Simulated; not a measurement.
# BP monolayer: modes against biaxial strain in the plane of the sheet, part 2 of 3

Wanted: the shifts of the zone-centre modes of BP monolayer with strain.

DFT LDA, scalar-relativistic, plane waves, PAW; PAW set soft_1.

So far: Starting point; Relaxation.

## 3. Tight relaxation

Phonons need small forces and stress, so the relaxation is finished with tight tolerances on 12×12×1 k points.

Input file input.yaml:

```yaml
crystal:
  lattice:
    - [3.1791878035, 0.0, 0.0]
    - [-1.5895939017, 2.7532574012, 0.0]
    - [0.0, 0.0, 23.8]
  atoms:
    - { symbol: B, position: [0.3333333333, 0.6666666667, 0.4201680672] }
    - { symbol: P, position: [0.6666666667, 0.3333333333, 0.4201680672] }
  periodic: [true, true, false]
kpoints:
  mp_grid: { grid: [12, 12, 1] }
hamiltonian:
  xc: lda
  pseudopotentials: { kind: paw, paw: { folder: soft_1 }, xc_functional: pbe }
scf:
  occupations: { method: fixed }
output:
  forces: true
  stress: true
  eigenvalues: true
  write_density: true
  write_potential: true
  elf: true
  volumetric_format: npy
relax:
  adjacent_minimum: "off"
  f_tol: 0.001
  max_steps: 60
  cell: { stress_2d_tol: 0.002 }
```

Started as:

```
$ dft run input.yaml --threads 4 --pin off --max-ram 16384MiB --backend cpu --events-out ev --progress --plain --runs-dir out
```

Numbers of over 12 decimals in the logs are rounded to 6 here.

Log:

```text
[...]
Crystal: 2 atoms, lattice volume = 208.324 Å³
Basis set: ecut = 420 eV, 4075 PW (Γ)
Bands: 8, of which v1, the nominal top of the filled ones, is band 4 counted from 1 (3 counted from 0)
Symmetry: 12 space group operations
[...]
k-points: 19 of 144 (time reversal used)
[...]
° read free of the cell's end (the report's vacuum.weakly_bound_levels)
--- Relaxed structure (3 steps of the walk, 3 accepted, 1 SCFs on fresh bases) ---
[...]
cell:  # Å, volume = 208.3095 Å³
    - [3.179075, -2.8866431331479794e-11, 0.0]
    - [-1.589538, 2.753160, 0.0]
    - [0.0, 0.0, 23.8]
  atoms:
    - { symbol: B, position: [0.333333, 0.666667, 0.420168] }
    - { symbol: P, position: [0.666667, 0.333333, 0.420168] }
[key lines of the parts left out:]
SCF converged after 8 iterations
Free energy (F): -875.586355 eV
Fermi energy:    -5.265230 eV
P = ½ c Tr σ = 0.0000 N/m
```

Wall time 5.2 s (4 threads of Arm Neoverse V1, shared host); peak memory 0.43 GiB; 19 s of CPU time.

Little changed from the start: no atom moved by 0.005 Å and no cell edge by 0.1 %.

Numbers from this step:

```
gap on the k-mesh : 0.8041 eV
area per atom     : 4.376 Å²
```

Electrostatic potential energy in the ab plane at fractional z = 0.420, with atoms of B and P within 0.2 Å of it. With pseudopotentials it is smooth inside the atoms' cores, unlike the true potential.

Ten even steps from '_' (-55 eV) to '@' (-3 eV):
```
@@@@@@@@@@%%########%%@@@@@@@@@@
@@@@@@@@%%##++==++##%%@@@@@@@@@@
@@@@@@%%**--....--**%%@@@@@@@@@@
@@@@%%**::......::**%%@@@@@@@@@@
%%%%##--........--##%%%%%%%%%%%%
%%##++..........++##%%##**++**##
####==........==####++--::::--++
####++--::--++####==..______..==
######****######==..________..==
%%%%%%%%%%%%%%++..__________..++
%%@@@@@@@@%%##--____________--##
@@@@@@@@@@%%**::__________::**%%
@@@@@@@@@@%%++::________::++%%@@
@@@@@@@@@@%%**--......--**%%@@@@
@@@@@@@@@@%%##++====++##%%@@@@@@
@@@@@@@@@@%%%%######%%%%@@@@@@@@
```
Columns run along a (3.2 Å; values clipped at the 3rd and 97th percentile), rows up along b (3.2 Å). Atoms in or near the plane, at fractional coordinates: B at (0.33, 0.67), P at (0.67, 0.33).

ELF in the ab plane at fractional z = 0.420, with atoms of B and P within 0.2 Å of it. It is the smooth field of the valence electrons, not physical close to the nuclei.

Values, 16 rows by 16 columns:
```
0.05 0.08 0.19 0.40 0.63 0.81 0.89 0.92 0.93 0.89 0.80 0.63 0.39 0.19 0.08 0.05
0.11 0.19 0.33 0.49 0.65 0.76 0.83 0.85 0.82 0.76 0.65 0.49 0.33 0.19 0.11 0.09
0.28 0.40 0.49 0.55 0.55 0.51 0.47 0.47 0.51 0.55 0.55 0.49 0.39 0.28 0.21 0.21
0.54 0.63 0.65 0.55 0.31 0.10 0.04 0.10 0.31 0.55 0.65 0.63 0.54 0.41 0.35 0.41
0.76 0.81 0.76 0.51 0.10 0.00 0.00 0.10 0.51 0.76 0.80 0.77 0.64 0.51 0.51 0.64
0.89 0.89 0.83 0.47 0.04 0.00 0.04 0.47 0.82 0.89 0.89 0.80 0.64 0.52 0.63 0.80
0.94 0.92 0.85 0.47 0.10 0.10 0.47 0.85 0.93 0.94 0.89 0.73 0.43 0.43 0.72 0.89
0.95 0.93 0.82 0.51 0.31 0.51 0.82 0.93 0.94 0.93 0.78 0.33 0.10 0.33 0.78 0.93
0.94 0.89 0.76 0.55 0.55 0.76 0.89 0.94 0.93 0.82 0.30 0.02 0.01 0.30 0.82 0.92
0.89 0.80 0.65 0.55 0.65 0.80 0.89 0.89 0.78 0.30 0.00 0.02 0.00 0.30 0.79 0.89
0.77 0.63 0.49 0.49 0.63 0.77 0.80 0.73 0.33 0.02 0.02 0.01 0.01 0.32 0.73 0.80
0.54 0.39 0.33 0.39 0.54 0.64 0.64 0.43 0.10 0.01 0.00 0.01 0.12 0.43 0.63 0.64
0.28 0.19 0.19 0.28 0.41 0.51 0.52 0.43 0.33 0.30 0.30 0.32 0.43 0.52 0.51 0.41
0.11 0.08 0.11 0.21 0.35 0.51 0.63 0.72 0.78 0.82 0.79 0.73 0.63 0.51 0.36 0.21
0.05 0.05 0.09 0.21 0.41 0.64 0.80 0.89 0.93 0.92 0.89 0.80 0.64 0.41 0.21 0.09
0.03 0.05 0.11 0.28 0.54 0.76 0.89 0.94 0.95 0.94 0.89 0.77 0.54 0.28 0.11 0.05
```
Columns run along a (3.2 Å), rows up along b (3.2 Å). Atoms in or near the plane, at fractional coordinates: B at (0.33, 0.67), P at (0.67, 0.33).

Valence density in the ab plane at fractional z = 0.420, with atoms of B and P within 0.2 Å of it. It is the smooth field of the valence electrons, not physical close to the nuclei.

Ten even steps from '_' (0.1 e/Å³) to '@' (1.1 e/Å³):
```
______..--++##@@@@##++--..______
____..::==**%%@@%%**==::..______
....::==++##%%%%##++==::....____
::--==++****++****++==--::::..::
==++**##**----**##**++==--------
**##%%%%++--++%%%%##****++==++**
@@@@@@%%****%%@@@@@@%%##++++##%%
@@@@%%##**##%%@@@@@@%%++==++%%@@
@@##**++++**##@@@@%%++::::++%%@@
**++======++**%%%%++..__..++%%%%
==--::::--==**##++::____::++****
::......::--++++==::..::==++++--
..____..::--==++++++++++++==--::
________..--++##%%%%%%**++--..__
________::--**%%@@@@%%**--::____
______..::==**@@@@@@**==::..____
```
Columns run along a (3.2 Å), rows up along b (3.2 Å). Atoms in or near the plane, at fractional coordinates: B at (0.33, 0.67), P at (0.67, 0.33).

The forces vanish by symmetry, within the tolerances set.

## 4. Modes at rest

The force constants come from the linear response of the density to a displacement.

The modes at rest are the reference of the series.

input.yaml, the sections that differ from step 3:

```yaml
crystal:
  lattice:
    - [3.1790750675, 0.0, 0.0]
    - [-1.5895375337, 2.753159769, 0.0]
    - [0.0, 0.0, 23.8]
  atoms:
    - { symbol: B, position: [0.3333333333, 0.6666666667, 0.4201680672] }
    - { symbol: P, position: [0.6666666667, 0.3333333333, 0.4201680672] }
  periodic: [true, true, false]
output:
  eigenvalues: true
phonons:
  method: dfpt
# kpoints, hamiltonian, scf: as in step 3
# relax: removed
```

Log:

```text
Warning: crystal.symmetry: narrowed to the stabiliser of the run's FFT grids — unitary ops 12 → 6. A phonons.method: dfpt run fills in the rows of the dynamical matrix that it does not solve by its symmetry operations, which is exact only for operations that map its FFT grids onto themselves: filled in by any other, the frequencies could depend on the order in which like atoms are typed, or, by more than the grids' own error, on where the crystal sits among the grids' points. Excluded: 6 operations. The run can therefore solve more perturbations, solve them on more k-points, or both, and cost more. [rest of the remark cut]
[...]
Crystal: 2 atoms, lattice volume = 208.310 Å³
Basis set: ecut = 420 eV, 4075 PW (Γ), exchange–correlation on 48×48×320 points (8 copies of the dense FFT grid, shifted against one another)
Bands: 8, of which v1, the nominal top of the filled ones, is band 4 counted from 1 (3 counted from 0)
Symmetry: 12 space group operations
k-points: 43 of 144 (irreducible under 2 space group operations, time reversal used)
[...]
SCF iter   1: F=—  HF=-876.565697 eV  |F-HF|=—  |Δ(HF+E_count)|=         —  Δρ=3.30e-2  dr2=2.80e0  ethr=3.10e-3  ⟨swp⟩=8.0  Hψ=3260  notcnv=0  defer=78
[...]
SCF iter  10: F=-875.586330 eV  HF=-875.586330 eV  |F-HF|=7.96e-12  |Δ(HF+E_count)|=  1.02e-11  Δρ=7.95e-8  dr2=1.47e-11  ethr=1.25e-12  ⟨swp⟩=8.0  Hψ=1644  notcnv=0
SCF 1 converged in 10 iterations: F = -875.586330 eV  dr2 = 1.47e-11
[...]
DFPT response loops at Γ: preconditioner auto → none (the input reference at scf.mixing.eps_inf says where Resta's filter doesn't serve); β = 0.50; Broyden in place of MSR1
SCF converged after 10 iterations
Free energy (F): -875.586330 eV
[...]
Internal energy: -875.586330 eV  (E = F + TS)
E sigma→0 (E₀):  -875.586330 eV
Fermi energy:    -5.265257 eV
[...]
--- Band table (eV; the first three rows and the last of 43) ---
[...]
° read free of the cell's end (the report's vacuum.weakly_bound_levels)
--- Phonons (Γ-DFPT): 4 representative perturbations + reference, on 43 of 144 k-points (Σ response iterations 15) ---
  ASR residual: 1.404e-4 → 0.000e0 eV/Å²; symmetrization residual: 8.516e-7 eV/Å²
  The last average, over the group as it would stand without the narrowing to the FFT grids, took up to 1.421e-14 eV/Å² of the zone centre's force constants
  ASR residual per site (eV/Å²): 1.40e-4 7.89e-5
  Γ frequencies (cm⁻¹): 0.00 0.00 0.00 317.12 981.01 981.01
  non-analytic LO–TO correction: not included (Born effective charges unavailable; polar crystals: no LO–TO splitting at Γ)
```

The job ended after 8.8 s (4 threads; peak memory 0.55 GiB; 33 s of CPU time).

This step gave:

```
sum-rule residual before enforcement                    : 1.40e-4 eV/Å²
point group                                             : -6m2
highest optical mode at the zone centre (no LO-TO term) : 981.0 cm⁻¹
lowest optical zone-centre mode                         : 317.1 cm⁻¹
```

Without the LO-TO term. Patterns of degenerate modes are one choice out of their space. The modes at Γ (shares of kinetic energy by element, %):

| mode | frequency (cm⁻¹) | symmetry | B % | P % |
| --- | --- | --- | --- | --- |
| 1 | 0.0 | acoustic | 26 | 74 |
| 2 | 0.0 | acoustic | 26 | 74 |
| 3 | 0.0 | acoustic | 26 | 74 |
| 4 | 317.1 | A2'' | 74 | 26 |
| 5 | 981.0 | E' | 74 | 26 |
| 6 | 981.0 | E' | 74 | 26 |

Displacements in mode 4 (317.1 cm⁻¹), the largest set to 1:
```
B1   0.00  0.00  1.00
P2   0.00  0.00 -0.35
```

Displacements in mode 5 (981.0 cm⁻¹), the largest set to 1:
```
B1   0.00  1.00  0.00
P2   0.00 -0.35  0.00
```

Before it was imposed, the acoustic sum rule was missed by 1.4e-4 eV/Å². Small misses are needed for a sound result but don't prove that mesh and cutoff are converged. The lowest optical mode is real, 317 cm⁻¹.

## 5. Ground state of a member: biaxial strain of +5 % in the plane of the sheet

The cell takes a biaxial strain of +5 % in the plane of the sheet. The cell is held, and symmetry fixes the atoms.

input.yaml, the sections that differ from step 4:

```yaml
crystal:
  lattice:
    - [3.3380288208, 0.0, 0.0]
    - [-1.6690144104, 2.8908177574, 0.0]
    - [0.0, 0.0, 23.8]
  atoms:
    - { symbol: B, position: [0.3333333333, 0.6666666667, 0.4201680672] }
    - { symbol: P, position: [0.6666666667, 0.3333333333, 0.4201680672] }
  periodic: [true, true, false]
scf:
  occupations: { method: gaussian, width: 0.02 }
output:
  forces: true
  stress: true
  eigenvalues: true
# kpoints, hamiltonian: as in step 4
# phonons: removed
```

Log:

```text
[...]
Crystal: 2 atoms, lattice volume = 229.661 Å³
Basis set: ecut = 420 eV, 4567 PW (Γ)
Bands: 8, of which v1, the nominal top of the filled ones, is band 4 counted from 1 (3 counted from 0)
Symmetry: 12 space group operations
[...]
k-points: 19 of 144 (time reversal used)
[...]
SCF iter   1: F=—  HF=-875.916989 eV  |F-HF|=—  |Δ(HF+E_count)|=         —  Δρ=2.45e-2  dr2=1.57e0  ethr=3.10e-3  ⟨swp⟩=11.2  Hψ=2082  notcnv=0
[...]
SCF iter   7: F=-875.353257 eV  HF=-875.353257 eV  |F-HF|=3.51e-9  |Δ(HF+E_count)|=   1.34e-7  Δρ=1.89e-6  dr2=7.89e-9  ethr=1.25e-9  ⟨swp⟩=10.5  Hψ=1139  notcnv=0
SCF 1 converged in 7 iterations: F = -875.353257 eV  dr2 = 7.89e-9
[...]
SCF converged after 7 iterations
Free energy (F): -875.353257 eV
[...]
Internal energy: -875.353257 eV  (E = F + TS)
E sigma→0 (E₀):  -875.353257 eV
Fermi energy:    -5.016715 eV
[...]
--- 2D stress c σ (N/m, compression-positive) ---
       -7.587244       0.000000       0.000000
        0.000000      -7.587244       0.000000
        0.000000       0.000000       0.000000
  P = ½ c Tr σ = -7.5872 N/m
--- Band table (eV; the first three rows and the last of 19) ---
[...]
° read free of the cell's end (the report's vacuum.weakly_bound_levels)
```

Wall time 1.2 s (4 threads); peak memory 0.42 GiB; 4.2 s of CPU time.

Numbers from this step:

| Quantity | Value |
| --- | --- |
| gap on the k-mesh | 0.9365 eV |
| area per atom | 4.825 Å² |

The forces vanish by symmetry.

## 6. Zone-centre modes of the member: biaxial strain of +5 % in the plane of the sheet

The zone-centre modes follow for biaxial strain of +5 % in the plane of the sheet.

Changes to input.yaml since step 5:

```diff
@@ -15,6 +15,6 @@
 scf:
-  occupations: { method: gaussian, width: 0.02 }
+  occupations: { method: fixed }
 output:
-  forces: true
-  stress: true
   eigenvalues: true
+phonons:
+  method: dfpt
```

Log:

```text
[...]
Crystal: 2 atoms, lattice volume = 229.661 Å³
Basis set: ecut = 420 eV, 4567 PW (Γ), exchange–correlation on 48×48×320 points (8 copies of the dense FFT grid, shifted against one another)
Bands: 8, of which v1, the nominal top of the filled ones, is band 4 counted from 1 (3 counted from 0)
Symmetry: 12 space group operations
k-points: 43 of 144 (irreducible under 2 space group operations, time reversal used)
[...]
SCF iter   1: F=—  HF=-875.916477 eV  |F-HF|=—  |Δ(HF+E_count)|=         —  Δρ=2.48e-2  dr2=1.62e0  ethr=3.10e-3  ⟨swp⟩=7.9  Hψ=3180  notcnv=0  defer=84
[...]
SCF iter   9: F=-875.353232 eV  HF=-875.353232 eV  |F-HF|=1.93e-12  |Δ(HF+E_count)|=  4.67e-11  Δρ=6.58e-8  dr2=1.08e-11  ethr=1.25e-12  ⟨swp⟩=19.8  Hψ=4294  notcnv=0
SCF 1 converged in 9 iterations: F = -875.353232 eV  dr2 = 1.08e-11
[...]
SCF converged after 9 iterations
Free energy (F): -875.353232 eV
[...]
Internal energy: -875.353232 eV  (E = F + TS)
E sigma→0 (E₀):  -875.353232 eV
Fermi energy:    -5.484988 eV
[...]
--- Band table (eV; the first three rows and the last of 43) ---
[...]
° read free of the cell's end (the report's vacuum.weakly_bound_levels)
[...]
ASR residual: 1.070e-4 → 0.000e0 eV/Å²; symmetrization residual: 6.797e-7 eV/Å²
[...]
ASR residual per site (eV/Å²): 1.07e-4 2.39e-5
  Γ frequencies (cm⁻¹): 0.00 0.00 0.00 343.61 809.37 809.37
[...]
```

It took 8.1 s on 4 threads; peak memory 0.56 GiB; 30 s of CPU time.

This step gave:

```yaml
gap_on_the_k_mesh: 0.9364 eV
sum_rule_residual_before_enforcement: 1.07e-4 eV/Å²
highest_optical_mode_at_the_zone_centre_no_lo_to_term: 809.4 cm⁻¹
lowest_optical_zone_centre_mode: 343.6 cm⁻¹
```

Without the LO-TO term. Patterns of degenerate modes are one choice out of their space. Modes at Γ, with each element's share of the kinetic energy:

| mode | frequency (cm⁻¹) | symmetry | B % | P % |
| --- | --- | --- | --- | --- |
| 1 | 0.0 | acoustic | 26 | 74 |
| 2 | 0.0 | acoustic | 26 | 74 |
| 3 | 0.0 | acoustic | 26 | 74 |
| 4 | 343.6 | A2'' | 74 | 26 |
| 5 | 809.4 | E' | 74 | 26 |
| 6 | 809.4 | E' | 74 | 26 |

Displacements in mode 4 (343.6 cm⁻¹), the largest set to 1:
```
B1   0.00  0.00  1.00
P2   0.00  0.00 -0.35
```

Displacements in mode 5 (809.4 cm⁻¹), the largest set to 1:
```
B1   0.00  1.00  0.00
P2   0.00 -0.35  0.00
```

The lowest optical mode is real, 344 cm⁻¹, and the highest lies at 809.4 cm⁻¹.

Between step 4 and this run (strain 5 %) the value for the highest optical mode at the zone centre (no LO-TO term) moves from 981 cm⁻¹ to 809 cm⁻¹ (-17 %).

(Continued in part 3 of 3.)

[Logs are printed without paths, hosts, clocks, repeated set-up lines and the standing remarks that a program may print on its own settings, such as how far it seeks lower states.]

[Hosts, paths, dates, database ids (printed as entryN), source tags and the programs' standing remarks are cut or masked in the printed files.]
